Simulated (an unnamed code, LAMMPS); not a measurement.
# Gaps and forces of liquid Na2CO3 at 1140 K (192 atoms) up the ladder of functionals, part 2 of 4

What does exact exchange change in liquid Na2CO3 at 1140 K (192 atoms)?

unnamed code; Kohn-Sham DFT, PBE, PAW (set soft_2), plane waves.

The cell: 32 C, 96 O and 64 Na. The starting topology of bonds comes from the classical model. The Brillouin zone is sampled at Γ only, in a cell whose shortest periodic width is 14 Å.

So far. Step 3 (Plane-wave single point): The r.m.s. force component of 2.1 eV/Å and the pressure of 3.1 GPa set the scale for the differences below.

## Step 4: Functional HSE06

HSE06 mixes in a quarter of exact exchange at short range, which counters self-interaction, at a higher cost.

This step: Kohn-Sham DFT, HSE06, PAW (set soft_2), plane waves (unnamed code).

Contents of input.yaml:

```yaml
crystal:
  lattice:
    - [14.19262, 0.0, 0.0]
    - [0.0, 14.19262, 0.0]
    - [0.0, 0.0, 14.19262]
  atoms:
    [... the 192 atom lines of step 3 ...]
kpoints:
  mp_grid: { grid: [1, 1, 1] }
hamiltonian:
  xc: hse06
scf:
  occupations: { method: gaussian, width: 0.025 }
output:
  forces: true
  stress: true
  populations: true
  dos:
    method: { smearing: { sigma: 0.08 } }
    de: 0.1
    projected: { site_lists: { C: [C], Na: [Na], O: [O] } }
  eigenvalues: true
```

On the command line:

```
$ dft run input.yaml --threads 5 --pin off --max-ram 81920MiB --backend cuda --events-out ev --progress --plain --runs-dir out
```

What it wrote:

```text
Warning: output.stress: scf.convergence.dr2_threshold = 1e-7 eV (the SCF's general default) is looser than the 1.6e-9 eV advised for a printed stress (1e-10 eV for each atom of the cell: 192, of which 16 are counted). What an SCF threshold leaves in a stress goes as its square root, and in the free energy as the threshold itself, and one threshold admits the most on a small cell: [...]
Warning: output.stress: scf.exx.energy_threshold = 1e-6 eV is looser than the 1.6e-7 eV advised for a stress under a hybrid functional (1e-8 eV for each atom of the cell: 192, of which 16 are counted). Every SCF of the exchange loop can meet its threshold on dr2 while the loop round them stops early: [...]
[...]
GPU FFT provider: cuFFT
GPU libraries: cuBLAS 13.8.2, cuFFT 12.4.0, cuSOLVER 12.3.4
Crystal: 192 atoms, lattice volume = 2858.826 Å³
Basis set: ecut = 420 eV, 55803 PW (Γ), exchange–correlation on 192×192×192 points (8 copies of the dense FFT grid, shifted against one another)
Bands: 832, of which v1, the nominal top of the filled ones, is band 640 counted from 1 (639 counted from 0)
Symmetry: 1 space group operations
[...]
k-points: 1
[...]
GPU buffer pool allocated for 884736 grid points (all kernels)
[...]
SCF iter   1: F=—  HF=-157687.930979 eV  |F-HF|=—  |Δ(HF+E_count)|=         —  Δρ=2.53e-3  dr2=3.71e-1  ethr=1.77e-3  ⟨swp⟩=14.0  Hψ=4734  notcnv=0  reapply=1
[...]
SCF iter   5: F=—  HF=-157687.948498 eV  |F-HF|=—  |Δ(HF+E_count)|=   3.16e-3  Δρ=1.48e-4  dr2=4.99e-4  ethr=3.04e-7  ⟨swp⟩=7.0  Hψ=1906  notcnv=0  defer=6
SCF iter   6: F=-157687.949096 eV  HF=-157687.949024 eV  |F-HF|=7.17e-5  |Δ(HF+E_count)|=   5.27e-4  Δρ=5.63e-5  dr2=6.14e-5  ethr=3.90e-8  ⟨swp⟩=5.0  Hψ=1777  notcnv=0  defer=6
SCF 1 stopped early in 6 iterations: F = -157687.949096 eV  dr2 = 6.14e-5
[...]
GPU FFT provider: cuFFT
GPU libraries: cuBLAS 13.8.2, cuFFT 12.4.0, cuSOLVER 12.3.4
[...]
GPU buffer pool allocated for 884736 grid points (all kernels)
[...]
Exchange kernel: α = 0.2500, screened, ω = 0.2079 Å⁻¹, Wigner–Seitz truncation, v(0) = 1019.5171 eV·Å³, q-mesh 1×1×1, nearest image of the exchange supercell L = 14.19 Å, pair-density grid 72×72×72, without the augmentation charges, whose exchange is taken in its separable form (sized by the pseudopotential files, [...]
Frozen-core exchange: fock
SCF iter   1: F=—  HF=-157677.779874 eV  |F-HF|=—  |Δ(HF+E_count)|=         —  Δρ=9.09e-3  dr2=1.86e0  ethr=4.80e-8  ⟨swp⟩=20.0  Hψ=6015  notcnv=1  reapply=1
[...]
iter 7 solved again at ethr=1.90e-9 eV; its pass at ethr=4.80e-8 eV (dr2=2.43e-5 eV) is discarded
SCF iter   7: F=-157677.466054 eV  HF=-157677.466070 eV  |F-HF|=1.62e-5  |Δ(HF+E_count)|=   5.28e-4  Δρ=3.99e-5  dr2=3.56e-5  ethr=1.90e-9  ⟨swp⟩=8.0  Hψ=3592  notcnv=0
SCF 2 stopped early in 7 iterations: F = -157677.466054 eV  dr2 = 3.56e-5
  Residual-converged pass: ⟨swp⟩=3.0  Hψ=2034  notcnv=0  max |occ|·‖R‖ = 4.5e-6 eV (tolerance 6.7e-6 eV)  dr2=3.55e-5  dr2_onsite=1.23e-6  max |Δocc| = 0.0e0
[...]
hybrid outer 1: dexx = +4.283e-1 eV, tail = 5.74e-4 eV
GPU FFT provider: cuFFT
GPU libraries: cuBLAS 13.8.2, cuFFT 12.4.0, cuSOLVER 12.3.4
GPU buffer pool allocated for 884736 grid points (all kernels)
[...]
Frozen-core exchange: fock
SCF iter   1: F=—  HF=-157677.459885 eV  |F-HF|=—  |Δ(HF+E_count)|=         —  Δρ=5.89e-5  dr2=4.88e-5  ethr=2.24e-7  ⟨swp⟩=19.0  Hψ=3109  notcnv=0  reapply=1
[...]
SCF iter   5: F=—  HF=-157677.459877 eV  |F-HF|=—  |Δ(HF+E_count)|=   1.51e-7  Δρ=1.99e-6  dr2=7.29e-8  ethr=1.10e-11 (applied; sched 4.43e-12)  ⟨swp⟩=7.0  Hψ=2028  notcnv=0  defer=16
SCF iter   6: F=-157677.459877 eV  HF=-157677.459877 eV  |F-HF|=8.06e-9  |Δ(HF+E_count)|=   1.49e-8  Δρ=6.09e-7  dr2=9.27e-9  ethr=1.05e-11 (applied; sched 4.43e-12)  ⟨swp⟩=6.0  Hψ=1627  notcnv=0  defer=12
SCF 3 converged in 6 iterations: F = -157677.459877 eV  dr2 = 9.27e-9
[...]
hybrid outer 2: dexx = +1.049e-5 eV, tail = 1.02e-7 eV, Δε = 2.57e-3 eV (about 3.79e-5 eV left of the loop's levels), ΔF = 1.00e-2 eV/Å (tail 6.44e-4)
GPU FFT provider: cuFFT
GPU libraries: cuBLAS 13.8.2, cuFFT 12.4.0, cuSOLVER 12.3.4
GPU buffer pool allocated for 884736 grid points (all kernels)
[...]
Frozen-core exchange: fock
SCF iter   1: F=—  HF=-157677.459877 eV  |F-HF|=—  |Δ(HF+E_count)|=         —  Δρ=1.10e-6  dr2=1.63e-8  ethr=3.98e-11  ⟨swp⟩=20.0  Hψ=3327  notcnv=9  reapply=1
[...]
SCF iter   2: F=-157677.459877 eV  HF=-157677.459877 eV  |F-HF|=1.19e-9  |Δ(HF+E_count)|=   3.84e-9  Δρ=4.32e-7  dr2=2.29e-9  ethr=1.81e-11 (applied; sched 1.22e-12)  ⟨swp⟩=3.0  Hψ=1482  notcnv=0
SCF 4 converged in 2 iterations: F = -157677.459877 eV  dr2 = 2.29e-9
[...]
hybrid SCF converged: 3 outer / 15 inner (+6 warm-up), last move |dexx| = 3.10e-9 eV, tail = 4.99e-9 eV
Stability not checked: this state was not tested for a lower state beside it, because the functional holds exact exchange (a hybrid, or Hartree-Fock), whose exchange loop this test does not read (fock_operator; see scf.lower_state_search)
Free energy (F): -157677.459877 eV
Frozen-core exchange: fock
[...]
Internal energy: -157677.459877 eV  (E = F + TS)
E sigma→0 (E₀):  -157677.459877 eV
Fermi energy:    3.428762 eV
[...]
Σ components = -157677.459877   (vs F -157677.459877, Δ=0.00e0)
--- Forces (eV/Å), atoms counted from 1 ---
  atom   1  C     -3.42964719    -0.01432062     1.64839313
  atom   2  O      0.94798053     0.25858113    -1.25707420
  atom   3  O      0.02977360     0.47849552    -0.32244747
  atom   4  O      1.22527343    -0.93176692    -1.07088149
[...]
atom 192  Na     0.21595596    -0.42025682     0.38642617
  max |Σ_I F_I| component: 1.36e-4 eV/Å
--- Stress (GPa, compression-positive) ---
       -0.118330      -0.024690       0.228589
       -0.024690      -0.371930       0.544121
        0.228588       0.544121       0.640785
  P = ⅓ Tr σ = 0.0502 GPa (0.502 kbar)
--- Band table (eV) ---
[...]
--- Löwdin populations: 192 sites ---
  site symbol       q [e]
     0      C      3.3194
     1      O      6.7525
     2      O      6.6725
[...]
191     Na      8.1896
  spilling = 0.006746 (of n_electrons = 1280.000000)
```

Elapsed: 2.4 min, on 1 × NVIDIA H100 80GB HBM3 with 5 threads of AMD EPYC 7R13 (Zen 3), shared host; peak memory 10 GiB.

That memory is the host's; the program planned up to 10.9 GiB on the GPU.

The program notes that the exchange threshold is loose for the stress and the SCF threshold is loose for the stress.

Forces differ from the reference by 418 meV/Å r.m.s., 20 % of their size; the pressure by -3.1 GPa and the gap by +1.6 eV. It took 2.4 min and 21 cycles; the reference's time can't be set against it, since the two runs asked for unlike analyses.

Read from the output:

```
free energy                                      : -157677.4599 eV
free energy per atom                             : -821.2368 eV/atom
SCF cycles                                       : 21
pressure                                         : 0.05017 GPa
r.m.s. force component                           : 2.011 eV/Å
longest force                                    : 14.46 eV/Å
Fermi energy                                     : 3.429 eV
gap (highest filled to lowest empty level) : 3.195 eV
spilling of the projection                       : 0.006746
```

Length of the force by element and coordination:

| element | coordination | atoms | mean length of the force (eV/Å) | spread | least | most |
| --- | --- | --- | --- | --- | --- | --- |
| C | all | 32 | 4.66 | 2.78 | 1.53 | 12.0 |
| Na | all | 64 | 0.674 | 0.281 | 0.196 | 1.51 |
| Na | 4 | 8 | 0.777 | 0.353 | 0.196 | 1.28 |
| Na | 5 | 25 | 0.640 | 0.232 | 0.202 | 1.19 |
| Na | 6 | 21 | 0.698 | 0.334 | 0.223 | 1.51 |
| Na | 7 | 9 | 0.623 | 0.149 | 0.434 | 0.922 |
| Na | 8 | 1 | 0.656 | 0 | 0.656 | 0.656 |
| O | all | 96 | 2.79 | 2.51 | 0.310 | 14.5 |
| O | 3 | 6 | 1.63 | 1.24 | 0.768 | 4.34 |
| O | 4 | 34 | 2.56 | 1.21 | 0.590 | 6.38 |
| O | 5 | 40 | 3.27 | 3.26 | 0.469 | 14.5 |
| O | 6 | 16 | 2.50 | 2.50 | 0.310 | 11.1 |

Löwdin charges by element and coordination (they lack the spilled electrons, 0.045 e an atom on average):

| element | coordination | atoms | mean charge (e) | spread | least | most |
| --- | --- | --- | --- | --- | --- | --- |
| C | all | 32 | 0.695 | 0.0222 | 0.646 | 0.75 |
| Na | all | 64 | 0.810 | 0.0173 | 0.782 | 0.860 |
| Na | 4 | 8 | 0.813 | 0.0119 | 0.794 | 0.830 |
| Na | 5 | 25 | 0.817 | 0.0191 | 0.787 | 0.860 |
| Na | 6 | 21 | 0.807 | 0.0137 | 0.785 | 0.837 |
| Na | 7 | 9 | 0.798 | 0.0149 | 0.782 | 0.831 |
| Na | 8 | 1 | 0.811 | 0 | 0.811 | 0.811 |
| O | all | 96 | -0.682 | 0.0484 | -0.780 | -0.544 |
| O | 3 | 6 | -0.646 | 0.0313 | -0.689 | -0.605 |
| O | 4 | 34 | -0.681 | 0.0438 | -0.764 | -0.590 |
| O | 5 | 40 | -0.679 | 0.0515 | -0.780 | -0.544 |
| O | 6 | 16 | -0.705 | 0.0445 | -0.777 | -0.609 |

Density of states as counts of states in windows of 1 eV (from the Fermi level), total and the larger projections:

| from (eV) | to (eV) | total | O p | Na s | C p | O s |
| --- | --- | --- | --- | --- | --- | --- |
| -18 | -12 | 0.0 | 0.0 | 0.0 | 0.0 | 0.0 |
| -12 | -11 | 7.2 | 4.1 | 0.3 | 0.1 | 1.9 |
| -11 | -10 | 47.2 | 27.0 | 1.7 | 0.6 | 12.9 |
| -10 | -9 | 52.4 | 33.1 | 1.0 | 9.3 | 7.1 |
| -9 | -8 | 125.6 | 81.8 | 1.4 | 27.0 | 13.3 |
| -8 | -7 | 23.6 | 14.9 | 0.2 | 6.4 | 1.9 |
| -7 | -6 | 0.0 | 0.0 | 0.0 | 0.0 | 0.0 |
| -6 | -5 | 28.0 | 26.3 | 1.1 | 0.1 | 0.1 |
| -5 | -4 | 134.2 | 128.5 | 2.9 | 0.4 | 0.3 |
| -4 | -3 | 96.8 | 94.2 | 0.8 | 0.2 | 0.1 |
| -3 | -2 | 55.4 | 54.6 | 0.2 | 0.0 | 0.1 |
| -2 | -1 | 5.5 | 5.5 | 0.0 | 0.0 | 0.0 |
| -1 | 1 | 0.0 | 0.0 | 0.0 | 0.0 | 0.0 |
| 1 | 2 | 2.0 | 0.1 | 1.5 | 0.0 | 0.3 |
| 2 | 3 | 14.8 | 1.0 | 10.7 | 0.6 | 1.2 |
| 3 | 4 | 24.5 | 2.7 | 14.6 | 2.5 | 1.4 |
| 4 | 5 | 46.4 | 9.2 | 16.3 | 11.1 | 1.3 |

The curve was stored every 0.100 eV, coarse against its broadening of 0.08 eV, so these counts are rough.

Between -26 and -18 eV lie 213 more states.

The stored curve holds about 789 of the 1280 electrons; the rest, give or take the few that broadening carries across the Fermi level, lie in deeper levels below its range.

The levels nearest the highest filled one (over half full), pooled over k-points and spins:

| level less the highest filled one (eV) | occupation |
| --- | --- |
| -0.564 | 2 |
| -0.544 | 2 |
| -0.511 | 2 |
| -0.360 | 2 |
| -0.339 | 2 |
| 0 | 2 |
| 3.19 | 0 |
| 3.72 | 0 |
| 4.01 | 0 |
| 4.01 | 0 |
| 4.06 | 0 |
| 4.28 | 0 |

## Step 5: Functional r2SCAN (500 eV)

The meta-GGA r2SCAN uses the kinetic energy density as well as the density and its gradient. Besides, the cutoff goes from 420 to 500 eV.

This step: Kohn-Sham DFT, r2SCAN, PAW (set soft_2), plane waves (unnamed code).

input.yaml, as its differences from that of step 4:

```diff
@@ -10,3 +10,3 @@
 hamiltonian:
-  xc: hse06
+  xc: r2scan
 scf:
```

What it wrote:

```text
[...]
GPU FFT provider: cuFFT
GPU libraries: cuBLAS 13.8.2, cuFFT 12.4.0, cuSOLVER 12.3.4
Crystal: 192 atoms, lattice volume = 2858.826 Å³
Basis set: ecut = 500 eV, 72599 PW (Γ), exchange–correlation on 432×432×432 points (64 copies of the dense FFT grid, shifted against one another)
Bands: 832, of which v1, the nominal top of the filled ones, is band 640 counted from 1 (639 counted from 0)
Symmetry: 1 space group operations
[...]
k-points: 1
[...]
GPU buffer pool allocated for 1259712 grid points (all kernels)
[...]
SCF iter   1: F=—  HF=-157968.194127 eV  |F-HF|=—  |Δ(HF+E_count)|=         —  Δρ=9.96e-3  dr2=2.35e0  dr2_τ=1.74e1  ethr=1.77e-3  ⟨swp⟩=6.0  Hψ=3432  notcnv=0  defer=5
[...]
SCF iter  10: F=—  HF=-157970.627115 eV  |F-HF|=—  |Δ(HF+E_count)|=   1.04e-6  Δρ=2.69e-6  dr2=2.02e-7  dr2_τ=2.47e-8  ethr=7.81e-12  ⟨swp⟩=13.0  Hψ=4963  notcnv=0
SCF iter  11: F=-157970.627115 eV  HF=-157970.627115 eV  |F-HF|=1.64e-8  |Δ(HF+E_count)|=   1.39e-7  Δρ=7.22e-7  dr2=1.70e-8  dr2_τ=2.37e-9  ethr=7.81e-12  ⟨swp⟩=5.0  Hψ=2948  notcnv=0
SCF 1 converged in 11 iterations: F = -157970.627115 eV  dr2 = 1.70e-8
[...]
SCF converged after 11 iterations
Free energy (F): -157970.627115 eV
[...]
Internal energy: -157970.627115 eV  (E = F + TS)
E sigma→0 (E₀):  -157970.627115 eV
Fermi energy:    3.759405 eV
[...]
Σ components = -157970.627115   (vs F -157970.627115, Δ=0.00e0)
--- Forces (eV/Å), atoms counted from 1 ---
  atom   1  C     -3.36919034     0.03627200     1.59053608
  atom   2  O      0.51251643     0.37816579    -1.03070791
  atom   3  O      0.33054714     0.84306060    -0.33441457
  atom   4  O      1.36103163    -1.40868524    -1.19748121
[...]
atom 192  Na     0.22537330    -0.42650018     0.41265925
  max |Σ_I F_I| component: 2.22e-4 eV/Å
--- Stress (GPa, compression-positive) ---
        0.483518      -0.051727       0.079928
       -0.051727       0.008382       0.480761
        0.079928       0.480761       0.847982
  P = ⅓ Tr σ = 0.4466 GPa (4.466 kbar)
--- Band table (eV) ---
[...]
--- Löwdin populations: 192 sites ---
  site symbol       q [e]
     0      C      3.3311
     1      O      6.7460
     2      O      6.6669
[...]
191     Na      8.1955
  spilling = 0.006660 (of n_electrons = 1280.000000)
```

Wall time 5.8 s (1 × NVIDIA H100 80GB HBM3 with 5 threads); peak memory 1.7 GiB; 10 s of CPU time.

That memory is the host's; the program planned up to 9.4 GiB on the GPU.

Forces differ from the reference by 220 meV/Å r.m.s., 11 % of their size; the pressure by -2.7 GPa and the gap by +0.52 eV.

## Step 6: Functional LDA

LDA has no gradient correction and tends to overbind.

This step: Kohn-Sham DFT, LDA, PAW (set soft_2), plane waves (unnamed code).

input.yaml, as its differences from that of step 5:

```diff
@@ -10,3 +10,3 @@
 hamiltonian:
-  xc: r2scan
+  xc: lda
 scf:
```

What it wrote:

```text
[...]
GPU FFT provider: cuFFT
GPU libraries: cuBLAS 13.8.2, cuFFT 12.4.0, cuSOLVER 12.3.4
Crystal: 192 atoms, lattice volume = 2858.826 Å³
Basis set: ecut = 420 eV, 55803 PW (Γ)
Bands: 832, of which v1, the nominal top of the filled ones, is band 640 counted from 1 (639 counted from 0)
Symmetry: 1 space group operations
[...]
k-points: 1
[...]
GPU buffer pool allocated for 884736 grid points (all kernels)
[...]
SCF iter   1: F=—  HF=-154992.142227 eV  |F-HF|=—  |Δ(HF+E_count)|=         —  Δρ=1.12e-2  dr2=3.05e0  ethr=1.77e-3  ⟨swp⟩=6.0  Hψ=3397  notcnv=0  defer=27
[...]
SCF iter  10: F=—  HF=-154991.055267 eV  |F-HF|=—  |Δ(HF+E_count)|=   1.08e-6  Δρ=5.04e-6  dr2=6.62e-7  ethr=1.17e-10  ⟨swp⟩=3.0  Hψ=1343  notcnv=0  defer=187
SCF iter  11: F=-154991.055267 eV  HF=-154991.055267 eV  |F-HF|=1.30e-8  |Δ(HF+E_count)|=   8.17e-8  Δρ=1.11e-6  dr2=4.22e-8  ethr=7.81e-12  ⟨swp⟩=10.0  Hψ=4746  notcnv=0
SCF 1 converged in 11 iterations: F = -154991.055267 eV  dr2 = 4.22e-8
[...]
SCF converged after 11 iterations
Free energy (F): -154991.055267 eV
[...]
Internal energy: -154991.055267 eV  (E = F + TS)
E sigma→0 (E₀):  -154991.055267 eV
Fermi energy:    3.428069 eV
[...]
Σ components = -154991.055267   (vs F -154991.055267, Δ=0.00e0)
--- Forces (eV/Å), atoms counted from 1 ---
  atom   1  C     -3.26869122     0.05205474     1.57657130
  atom   2  O      0.66772503     0.33774025    -1.06118610
  atom   3  O      0.30098058     0.72118226    -0.35223097
  atom   4  O      1.24868789    -1.29430812    -0.96876874
[...]
atom 192  Na     0.27154699    -0.42009705     0.36176915
  max |Σ_I F_I| component: 1.28e-4 eV/Å
--- Stress (GPa, compression-positive) ---
       -1.644478      -0.042484       0.205520
       -0.042484      -2.074348       0.474089
        0.205520       0.474089      -1.185266
  P = ⅓ Tr σ = -1.6347 GPa (-16.347 kbar)
--- Band table (eV) ---
[...]
--- Löwdin populations: 192 sites ---
  site symbol       q [e]
     0      C      3.3917
     1      O      6.7028
     2      O      6.6266
[...]
191     Na      8.2221
  spilling = 0.006977 (of n_electrons = 1280.000000)
```

Wall time 3.6 s (1 × NVIDIA H100 80GB HBM3 with 5 threads); peak memory 1.4 GiB; 5.9 s of CPU time.

That memory is the host's; the program planned up to 7.8 GiB on the GPU.

Forces differ from the reference by 310 meV/Å r.m.s., 15 % of their size; the pressure by -4.8 GPa and the gap by -0.15 eV.

(Continued in part 3 of 4.)

[Logs are printed without paths, hosts, clocks, repeated set-up lines and the standing remarks that a program may print on its own settings, such as how far it seeks lower states.]

[Hosts, paths, dates, database ids (printed as entryN), source tags and the programs' standing remarks are cut or masked in the printed files.]
